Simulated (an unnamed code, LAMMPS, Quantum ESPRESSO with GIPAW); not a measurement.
# Si15F4O28: from melt to NMR spectrum, part 2 of 3

LAMMPS, the unnamed code and Quantum ESPRESSO with GIPAW; PBE.

So far: A classical quench; DFT relaxation.

## (2) DFT relaxation (continued)

Level of this step: DFT, PBE, plane waves, PAW, scalar-relativistic, relaxation; PAW set soft_1 (unnamed code).

The steps of the relaxation (22 of 23):

```
step  energy less that of the first step (eV)  largest force component (eV/Å)  pressure (GPa)  volume (Å³)
   1                                   0.0000                          3.5716            4.93       635.89
   2                                  -1.9379                          2.5876            1.99       661.27
   3                                  -3.4352                          1.0081            0.97       669.52
   4                                  -3.8828                          0.2152            0.09       678.43
   5                                  -3.9166                          0.2855           -0.06       680.47
   6                                  -3.9504                          0.1520           -0.08       685.44
   7                                  -3.9610                          0.0267            0.02       684.41
   8                                  -3.9616                          0.0389           -0.12       685.78
   9                                  -3.9623                          0.0786            0.01       686.88
  10                                  -3.9614                          0.0774           -0.05       688.75
  11                                  -3.9604                          0.0542           -0.03       691.27
  13                                  -3.9551                          0.1136           -0.23       696.34
  14                                  -3.9565                          0.2848           -0.09       695.10
  15                                  -3.9696                          0.0609            0.04       693.95
  16                                  -3.9771                          0.0457            0.00       694.25
  17                                  -3.9786                          0.0226            0.00       694.29
  18                                  -3.9783                          0.0221           -0.06       694.54
 19*                                  -4.2944                          0.0237            0.67       694.54
  20                                  -4.2868                          0.2643           -0.54       714.39
  21                                  -4.3366                          0.0730           -0.02       711.48
  22                                  -4.3379                          0.0137            0.00       711.90
 23*                                  -4.3844                          0.0137            0.04       711.90
```

Relaxation steps marked * repeat the geometry before them on a plane-wave basis chosen anew for their cell, so energy and pressure can jump there. Other such steps can lie between the rows shown. Relaxation step 14 was tried and not accepted.

```
     cell as run  before  after   change
           a (Å)   8.599  9.137   +6.3 %
           b (Å)   8.599  9.283   +8.0 %
           c (Å)   8.599  8.417   -2.1 %
           α (°)   90.00  93.41   +3.8 %
           β (°)   90.00  90.55   +0.6 %
           γ (°)   90.00  92.71   +3.0 %
volume (Å³/atom)   13.53  15.15  +12.0 %
```

The atoms that moved most (Å, as changes of fractional coordinates times the final cell):

```
atom      dx      dy      dz  length
 F17  -0.144  -1.691  -0.937   1.939
 F19  -0.350   1.269   0.208   1.333
 O40   0.534  -0.916  -0.376   1.125
 Si6  -0.049  -0.997  -0.403   1.076
 O27   0.762  -0.702  -0.094   1.040
 O34  -0.519  -0.727  -0.275   0.935
 Si7  -0.291   0.858   0.135   0.916
 O39  -0.637   0.638   0.122   0.910
```

## (3) Field gradients

Nuclei with spin above ½ feel the field gradient, which sets the width and offset of their lines. It is a ground-state property, so one SCF run gives it.

This step: DFT, PBE, plane waves, PAW, scalar-relativistic, field gradients; PAW set soft_1, on the relaxed atoms.

File input.yaml:

```yaml
crystal:
  lattice:
    - [9.13476165, -0.21811395, -0.04518187]
    - [-0.21811395, 9.27685598, -0.26295666]
    - [-0.04518187, -0.26295666, 8.41321527]
  atoms:
    - { symbol: Si, position: [0.78382887, 0.28584622, 0.95473631] }
    - { symbol: Si, position: [0.2988713, 0.39302136, 0.35201742] }
[... 39 atom lines left out ...]
    - { symbol: O, position: [0.121188, 0.35677365, 0.34379933] }
    - { symbol: O, position: [0.34513358, 0.37188147, 0.54253309] }
    - { symbol: O, position: [0.17487482, 0.50489036, 0.77472736] }
    - { symbol: O, position: [0.87589903, 0.23158638, 0.45762828] }
    - { symbol: O, position: [0.23394238, 0.82966851, 0.3119358] }
    - { symbol: O, position: [0.801867, 0.22631248, 0.76995313] }
  symmetry: { detect: false }
kpoints:
  mp_grid: { grid: [2, 2, 2] }
scf:
  occupations: { method: fixed }
hamiltonian:
  xc: pbe
  pseudopotentials: { kind: paw, frozen_core: stored, paw: { folder: soft_1 } }
output:
  forces: true
  stress: true
  efg: { quadrupole_moments_barn: { O: -0.02558 } }
  write_density: true
  write_potential: true
  elf: true
  volumetric_format: npy
```

Run with:

```console
dft run input.yaml --threads 4 --pin off --max-ram 16384MiB --backend cpu --events-out ev --progress --plain --runs-dir out
```

Numbers of over 12 decimals in the logs are rounded to 6 here.

The program printed:

```text
[... set-up, SCF cycles and energies left out ...]
--- PAW observables at the nuclei: V_zz in 10²¹ V/m², potentials from the cell's mean, atoms counted from 1 ---
  atom   1  Si V_zz =    -0.683829   η = 0.3433   by run symmetry: not_imposed
            electrostatic potential = -1352.201820 V   contact ρ = none
  atom   2  Si V_zz =    +1.784276   η = 0.6719   by run symmetry: not_imposed
            electrostatic potential = -1351.979223 V   contact ρ = none
  atom   3  Si V_zz =    +1.800110   η = 0.8251   by run symmetry: not_imposed
            electrostatic potential = -1352.777683 V   contact ρ = none
  atom   4  Si V_zz =    +1.156894   η = 0.4848   by run symmetry: not_imposed
            electrostatic potential = -1352.541118 V   contact ρ = none
  atom   5  Si V_zz =    -1.069580   η = 0.9611   by run symmetry: not_imposed
            electrostatic potential = -1352.622191 V   contact ρ = none
  atom   6  Si V_zz =    -1.679244   η = 0.1658   by run symmetry: not_imposed
            electrostatic potential = -1352.345457 V   contact ρ = none
  atom   7  Si V_zz =    +0.776431   η = 0.1985   by run symmetry: not_imposed
            electrostatic potential = -1352.576713 V   contact ρ = none
  atom   8  Si V_zz =    +1.251030   η = 0.5995   by run symmetry: not_imposed
            electrostatic potential = -1351.864382 V   contact ρ = none
  atom   9  Si V_zz =    +1.832552   η = 0.7326   by run symmetry: not_imposed
            electrostatic potential = -1352.383772 V   contact ρ = none
  atom  10  Si V_zz =    +2.406696   η = 0.5729   by run symmetry: not_imposed
            electrostatic potential = -1352.882463 V   contact ρ = none
  atom  11  Si V_zz =    -1.031598   η = 0.3069   by run symmetry: not_imposed
            electrostatic potential = -1352.482361 V   contact ρ = none
  atom  12  Si V_zz =    +0.978808   η = 0.5204   by run symmetry: not_imposed
            electrostatic potential = -1352.146105 V   contact ρ = none
  atom  13  Si V_zz =    +2.023636   η = 0.6578   by run symmetry: not_imposed
            electrostatic potential = -1352.912494 V   contact ρ = none
  atom  14  Si V_zz =    +0.993716   η = 0.7134   by run symmetry: not_imposed
            electrostatic potential = -1352.248711 V   contact ρ = none
  atom  15  Si V_zz =    +1.301862   η = 0.9831   by run symmetry: not_imposed
            electrostatic potential = -1352.547049 V   contact ρ = none
  atom  16  F  V_zz =   +11.608325   η = 0.0964   by run symmetry: not_imposed
            electrostatic potential = -733.314404 V   contact ρ = none
  atom  17  F  V_zz =   +11.750213   η = 0.1588   by run symmetry: not_imposed
            electrostatic potential = -733.048336 V   contact ρ = none
  atom  18  F  V_zz =   +11.913558   η = 0.0187   by run symmetry: not_imposed
            electrostatic potential = -733.520090 V   contact ρ = none
  atom  19  F  V_zz =   +11.897599   η = 0.0122   by run symmetry: not_imposed
            electrostatic potential = -733.557452 V   contact ρ = none
  atom  20  O  V_zz =   +12.095210   η = 0.1005   by run symmetry: not_imposed   C_q = -7.4811 MHz
            electrostatic potential = -617.122385 V   contact ρ = none
  atom  21  O  V_zz =   +12.745330   η = 0.1959   by run symmetry: not_imposed   C_q = -7.8833 MHz
            electrostatic potential = -616.990237 V   contact ρ = none
  atom  22  O  V_zz =   +10.597841   η = 0.0544   by run symmetry: not_imposed   C_q = -6.5550 MHz
            electrostatic potential = -617.258238 V   contact ρ = none
  atom  23  O  V_zz =   +10.247867   η = 0.2148   by run symmetry: not_imposed   C_q = -6.3385 MHz
            electrostatic potential = -617.244199 V   contact ρ = none
  atom  24  O  V_zz =    +9.523077   η = 0.2449   by run symmetry: not_imposed   C_q = -5.8902 MHz
            electrostatic potential = -617.436752 V   contact ρ = none
  atom  25  O  V_zz =   +10.276823   η = 0.1456   by run symmetry: not_imposed   C_q = -6.3564 MHz
[...]
atom  26  O  V_zz =    +9.366730   η = 0.3483   by run symmetry: not_imposed   C_q = -5.7935 MHz
[...]
atom  27  O  V_zz =    +9.806776   η = 0.3792   by run symmetry: not_imposed   C_q = -6.0657 MHz
[...]
atom  28  O  V_zz =    +9.015362   η = 0.4672   by run symmetry: not_imposed   C_q = -5.5762 MHz
[...]
atom  29  O  V_zz =    +9.494144   η = 0.1026   by run symmetry: not_imposed   C_q = -5.8723 MHz
[...]
atom  30  O  V_zz =    +9.378884   η = 0.4681   by run symmetry: not_imposed   C_q = -5.8010 MHz
[...]
atom  31  O  V_zz =    +9.517500   η = 0.3334   by run symmetry: not_imposed   C_q = -5.8868 MHz
[...]
atom  32  O  V_zz =   +11.846238   η = 0.1155   by run symmetry: not_imposed   C_q = -7.3272 MHz
[...]
atom  33  O  V_zz =    +9.240387   η = 0.2859   by run symmetry: not_imposed   C_q = -5.7154 MHz
[...]
atom  34  O  V_zz =    +8.820989   η = 0.3940   by run symmetry: not_imposed   C_q = -5.4560 MHz
[...]
atom  35  O  V_zz =   +10.236586   η = 0.2890   by run symmetry: not_imposed   C_q = -6.3316 MHz
[...]
atom  36  O  V_zz =   +11.165100   η = 0.0365   by run symmetry: not_imposed   C_q = -6.9059 MHz
[...]
atom  37  O  V_zz =    +8.948790   η = 0.2533   by run symmetry: not_imposed   C_q = -5.5350 MHz
[...]
atom  38  O  V_zz =    +9.395762   η = 0.1403   by run symmetry: not_imposed   C_q = -5.8115 MHz
[...]
atom  39  O  V_zz =   +11.093215   η = 0.0377   by run symmetry: not_imposed   C_q = -6.8614 MHz
[...]
atom  40  O  V_zz =    +9.191664   η = 0.2355   by run symmetry: not_imposed   C_q = -5.6852 MHz
            electrostatic potential = -617.105801 V   contact ρ = none
  atom  41  O  V_zz =   +10.357028   η = 0.2770   by run symmetry: not_imposed   C_q = -6.4060 MHz
            electrostatic potential = -617.229263 V   contact ρ = none
  atom  42  O  V_zz =   +10.946596   η = 0.1724   by run symmetry: not_imposed   C_q = -6.7707 MHz
            electrostatic potential = -617.145195 V   contact ρ = none
  atom  43  O  V_zz =   +12.203454   η = 0.2539   by run symmetry: not_imposed   C_q = -7.5481 MHz
            electrostatic potential = -617.001618 V   contact ρ = none
  atom  44  O  V_zz =    +9.429642   η = 0.3532   by run symmetry: not_imposed   C_q = -5.8324 MHz
            electrostatic potential = -617.388714 V   contact ρ = none
  atom  45  O  V_zz =   +10.614290   η = 0.1625   by run symmetry: not_imposed   C_q = -6.5652 MHz
            electrostatic potential = -617.134034 V   contact ρ = none
  atom  46  O  V_zz =    +9.212157   η = 0.5638   by run symmetry: not_imposed   C_q = -5.6979 MHz
            electrostatic potential = -617.376646 V   contact ρ = none
  atom  47  O  V_zz =   +11.501672   η = 0.0271   by run symmetry: not_imposed   C_q = -7.1140 MHz
            electrostatic potential = -617.010265 V   contact ρ = none
--- Band table (eV; the first three rows and the last of 8) ---
[...]
```

Elapsed: 34 s, on 4 threads of Arm Neoverse V1, shared host; peak memory 2.7 GiB; 2.2 min of CPU time.

The largest coupling is 7.9 MHz, on O21 (bridging Si-O-Si).

Electrostatic potential energy in the ab plane at fractional z = 0.729, with atoms of Si and F and O within 0.2 Å of it. With pseudopotentials it is smooth inside the atoms' cores, unlike the true potential.

Values in eV, 13 rows by 16 columns, each cell a mean:
```
-28 -17 -24 -16   4   5   6   7   8   8   8   8   8   6  -4 -27
-27 -12   3   6   6   5  -1  -7   1   4   6   7   8   6  -5 -28
-22   1   6   7   7   6  -2 -22 -27 -13 -25 -23   5   8   4 -17
-32  -5   3   6   7   5  -3 -28 -29 -17 -22 -17   7   9   5 -28
-18 -25  -9   4   6   6  -3 -24 -14   2   7   8   9   9   8  -2
-17 -25 -18  -7   1  -3 -19 -34 -14   8   9   9   9   9   7   2
  2  -1 -25 -24 -20 -25 -25  -8   5   8   9   9   9   9   8   6
  8   7   4  -1 -23 -23 -26  -1   7   8   8   8   9   9   9   8
  8   8   8   5  -1  -6  -1   5   7   8   8   8   7   7   8   8
  8   8   8   8   7   7   7   8   8   8   8   5 -17 -18   5   8
  7   8   8   9   8   8   8   8   8   8   8   4 -18 -18   2   6
  7   8   8   8   8   8   8   8   8   8   8   6   1   0   3   6
 -3   1 -15 -11   6   6   7   8   9   9   8   7   5   5   3  -1
```
Columns run along a (9.1 Å; values clipped at the 3rd and 97th percentile), rows up along b (9.3 Å). Atoms in or near the plane, at fractional coordinates: Si at (0.34, 0.45), Si at (0.00, 0.91), F at (0.68, 0.76), O at (0.99, 0.74), O at (0.46, 0.58).

ELF in the ab plane at fractional z = 0.729, with atoms of Si and F and O within 0.2 Å of it. It is the smooth field of the valence electrons, not physical close to the nuclei.

Values, 13 rows by 16 columns, each cell a mean:
```
0.21 0.68 0.77 0.78 0.47 0.15 0.49 0.62 0.36 0.03 0.01 0.01 0.02 0.12 0.34 0.37
0.34 0.35 0.45 0.42 0.15 0.35 0.73 0.80 0.51 0.13 0.38 0.44 0.12 0.04 0.14 0.27
0.77 0.53 0.09 0.02 0.03 0.27 0.61 0.64 0.28 0.52 0.72 0.78 0.50 0.04 0.45 0.77
0.64 0.69 0.18 0.04 0.02 0.07 0.26 0.32 0.21 0.51 0.72 0.78 0.45 0.07 0.68 0.73
0.65 0.36 0.25 0.19 0.05 0.19 0.66 0.77 0.70 0.22 0.26 0.35 0.10 0.03 0.32 0.59
0.14 0.47 0.77 0.68 0.38 0.36 0.77 0.57 0.81 0.45 0.04 0.01 0.00 0.01 0.05 0.13
0.14 0.59 0.77 0.76 0.63 0.25 0.55 0.67 0.58 0.29 0.03 0.00 0.00 0.02 0.13 0.21
0.04 0.33 0.66 0.61 0.31 0.20 0.18 0.16 0.06 0.02 0.00 0.02 0.03 0.02 0.03 0.07
0.01 0.05 0.13 0.10 0.14 0.27 0.30 0.16 0.03 0.00 0.05 0.32 0.52 0.47 0.21 0.03
0.01 0.00 0.00 0.01 0.06 0.14 0.17 0.09 0.01 0.00 0.16 0.64 0.79 0.78 0.64 0.18
0.01 0.01 0.04 0.03 0.01 0.02 0.02 0.01 0.00 0.01 0.09 0.53 0.78 0.77 0.53 0.11
0.07 0.14 0.50 0.51 0.20 0.02 0.00 0.00 0.00 0.02 0.03 0.14 0.39 0.34 0.18 0.17
0.21 0.50 0.80 0.82 0.53 0.08 0.07 0.10 0.03 0.01 0.03 0.03 0.05 0.16 0.37 0.48
```
Columns run along a (9.1 Å), rows up along b (9.3 Å). Atoms in or near the plane, at fractional coordinates: Si at (0.34, 0.45), Si at (0.00, 0.91), F at (0.68, 0.76), O at (0.99, 0.74), O at (0.46, 0.58).

## (4) Ground state in pw.x

The magnetic response is built on the occupied wave functions of its own program, converged tightly since errors pass straight into the currents. One k-point at (¼, ¼, ¼) stands for the zone, which converges faster than Γ at the same cost.

A patched development version of Quantum ESPRESSO. The PAW files were made with ld1.x from the pslibrary 1.0.0 recipes, with GIPAW reconstruction switched on.

File scf.in:

```
&control
  calculation = 'scf'
  prefix = 'x'
  outdir = './tmp/'
  pseudo_dir = './'
/
&system
  ibrav = 0
  nat = 47
  ntyp = 3
  ecutwfc = 50
  ecutrho = 330
  nbnd = 128
  nosym = .true.
/
&electrons
  conv_thr = 1.0d-09
  mixing_beta = 0.7
  electron_maxstep = 100
/
ATOMIC_SPECIES
  Si 28.085 Si.pbe-n-kjpaw_psl.1.0.0-gipaw.UPF
  F 18.998 F.pbe-n-kjpaw_psl.1.0.0-gipaw.UPF
  O 15.999 O.pbe-n-kjpaw_psl.1.0.0-gipaw.UPF
CELL_PARAMETERS angstrom
  9.13476165 -0.21811395 -0.04518187
  -0.21811395 9.27685598 -0.26295666
  -0.04518187 -0.26295666 8.41321527
ATOMIC_POSITIONS crystal
  Si 0.78382887 0.28584622 0.95473631
  Si 0.29887130 0.39302136 0.35201742
  Si 0.88648867 0.01877015 0.08577714
  Si 0.12089045 0.82222299 0.16244843
  Si 0.30072561 0.94795574 0.89268684
  Si 0.67680570 0.80472579 0.21709672
  Si 0.50358055 0.74447962 0.69252642
  Si 0.43393670 0.25660356 0.02234991
  Si 0.87437682 0.56304185 0.12762194
  Si 0.07338659 0.59991283 0.66281859
  Si 0.95651730 0.38353965 0.41196104
  Si 0.33772931 0.44620541 0.72874955
  Si 0.30878792 0.70912169 0.41188791
  Si 0.81728424 0.13403598 0.60050871
  Si 0.00022883 0.91497279 0.75263353
  F 0.72971482 0.79365203 0.39550697
  F 0.50418222 0.79822262 0.19588184
  F 0.65615182 0.07465758 0.54955714
  F 0.67595225 0.76341377 0.71174277
  O 0.37227845 0.34132219 0.87146230
  O 0.37945134 0.30269176 0.20515052
  O -0.00636481 0.73841612 0.74109000
  O 0.45913013 0.58160543 0.74121786
  O 0.90189007 0.94760881 0.90815380
  O 0.43559444 0.86860769 0.80799058
  O 0.45462408 0.77053470 0.51029884
  O 0.85707854 0.45102663 0.97018174
  O 0.95346477 0.48912165 0.57345872
  O 0.18591621 0.66744904 0.53885029
  O 0.88132340 0.19232740 0.07410462
  O 0.22042498 0.83299602 1.00558808
  O 0.61320974 0.27423052 0.01289698
  O 0.02101342 0.96376686 0.19218712
  O 0.73145158 -0.03995690 0.15773510
  O 0.86268550 0.46354259 0.28034257
  O 1.02296211 0.66894127 0.14120033
  O 0.34045729 0.55989027 0.30871268
  O 0.16993149 0.98401470 0.76722451
  O 0.37047346 0.09018882 0.99134723
  O 0.73487941 0.66580758 0.11680936
  O 0.92313063 -0.00214966 0.61034356
  O 0.12118800 0.35677365 0.34379933
  O 0.34513358 0.37188147 0.54253309
  O 0.17487482 0.50489036 0.77472736
  O 0.87589903 0.23158638 0.45762828
  O 0.23394238 0.82966851 0.31193580
  O 0.80186700 0.22631248 0.76995313
K_POINTS crystal
  1
  0.25 0.25 0.25 1
```

Run with:

```console
mpirun -np 4 pw.x -in scf.in > scf.out
```

The program printed:

```text
bravais-lattice index     =            0
     lattice parameter (alat)  =      17.2673  a.u.
     unit-cell volume          =    4804.1095 (a.u.)^3
     number of atoms/cell      =           47
     number of atomic types    =            3
     number of electrons       =       256.00
     number of Kohn-Sham states=          128
     kinetic-energy cutoff     =      50.0000  Ry
     charge density cutoff     =     330.0000  Ry
     scf convergence threshold =      1.0E-09
     mixing beta               =       0.7000
     number of iterations used =            8  plain     mixing
     Exchange-correlation= SLA-PW-PBX-PBC
                           (   1   4   3   4   0   0   0)
[...]
Si                4.00    28.08500     Si( 1.00)
     F                 7.00    18.99800     F ( 1.00)
     O                 6.00    15.99900     O ( 1.00)

     No symmetry found
[...]
number of k points=     1
[...]
Dense  grid:   486333 G-vectors     FFT dimensions: ( 100, 108,  96)

     Smooth grid:   229459 G-vectors     FFT dimensions: (  80,  80,  72)

     Check: negative core charge=   -0.000003

     Initial potential from superposition of free atoms

     starting charge     255.9916, renormalised to     256.0000
     Starting wfcs are  188 randomized atomic wfcs

     Self-consistent Calculation

     iteration #  1     ecut=    50.00 Ry     beta= 0.70
     Davidson diagonalization with overlap
     ethr =  1.00E-02,  avg # of iterations =  2.0

     total energy              =   -2099.58172452 Ry
     estimated scf accuracy    <      14.84536676 Ry

     iteration #  2     ecut=    50.00 Ry     beta= 0.70
     Davidson diagonalization with overlap
     ethr =  5.80E-03,  avg # of iterations =  6.0

     total energy              =   -2108.38209148 Ry
     estimated scf accuracy    <       8.00723282 Ry

     iteration #  3     ecut=    50.00 Ry     beta= 0.70
     Davidson diagonalization with overlap
     ethr =  3.13E-03,  avg # of iterations =  2.0

     total energy              =   -2108.36315520 Ry
     estimated scf accuracy    <       1.84625925 Ry

     iteration #  4     ecut=    50.00 Ry     beta= 0.70
     Davidson diagonalization with overlap
     ethr =  7.21E-04,  avg # of iterations =  5.0

     total energy              =   -2109.75490820 Ry
     estimated scf accuracy    <       0.14718313 Ry

     iteration #  5     ecut=    50.00 Ry     beta= 0.70
     Davidson diagonalization with overlap
     ethr =  5.75E-05,  avg # of iterations =  6.0

     total energy              =   -2109.80052845 Ry
     estimated scf accuracy    <       0.18617442 Ry

     iteration #  6     ecut=    50.00 Ry     beta= 0.70
     Davidson diagonalization with overlap
     ethr =  5.75E-05,  avg # of iterations =  4.0

     total energy              =   -2109.81790207 Ry
     estimated scf accuracy    <       0.01613572 Ry

[...]
total energy              =   -2109.84958486 Ry
[...]
iteration # 23     ecut=    50.00 Ry     beta= 0.70
     Davidson diagonalization with overlap
     ethr =  3.56E-12,  avg # of iterations =  2.0

     total energy              =   -2109.84958486 Ry
     estimated scf accuracy    <          9.3E-09 Ry

     iteration # 24     ecut=    50.00 Ry     beta= 0.70
     Davidson diagonalization with overlap
     ethr =  3.56E-12,  avg # of iterations =  8.0

     total energy              =   -2109.84958486 Ry
     estimated scf accuracy    <          2.0E-09 Ry

     iteration # 25     ecut=    50.00 Ry     beta= 0.70
     Davidson diagonalization with overlap
     ethr =  7.98E-13,  avg # of iterations =  6.0

     End of self-consistent calculation
     [one-electron energies left out]

!    total energy              =   -2109.84958487 Ry
     total all-electron energy =    -13719.401282 Ry
     estimated scf accuracy    <          6.8E-10 Ry

     The total energy is the sum of the following terms:
     one-electron contribution =    -889.85464596 Ry
     hartree contribution      =     575.47102085 Ry
     xc contribution           =    -345.23518741 Ry
     ewald contribution        =    -604.03413959 Ry
     one-center paw contrib.   =    -846.19663275 Ry

     convergence has been achieved in  25 iterations
[...]
JOB DONE.
```

(Part 2 of 3 ends here.)

[Banner, clock, file and message-heading lines were taken out of the pw.x and gipaw.x logs.]

[Logs are printed without paths, hosts, clocks, repeated set-up lines and the standing remarks that a program may print on its own settings, such as how far it seeks lower states.]

[Hosts, paths, dates, database ids (printed as entryN), source tags and the programs' standing remarks are cut or masked in the printed files.]

[Where a shifted k mesh is named, it is that of the shielding runs; field gradients and relaxations by the unnamed code can have run on the unshifted mesh.]

[This study's Quantum ESPRESSO runs used a patched development version (8.0dev).]
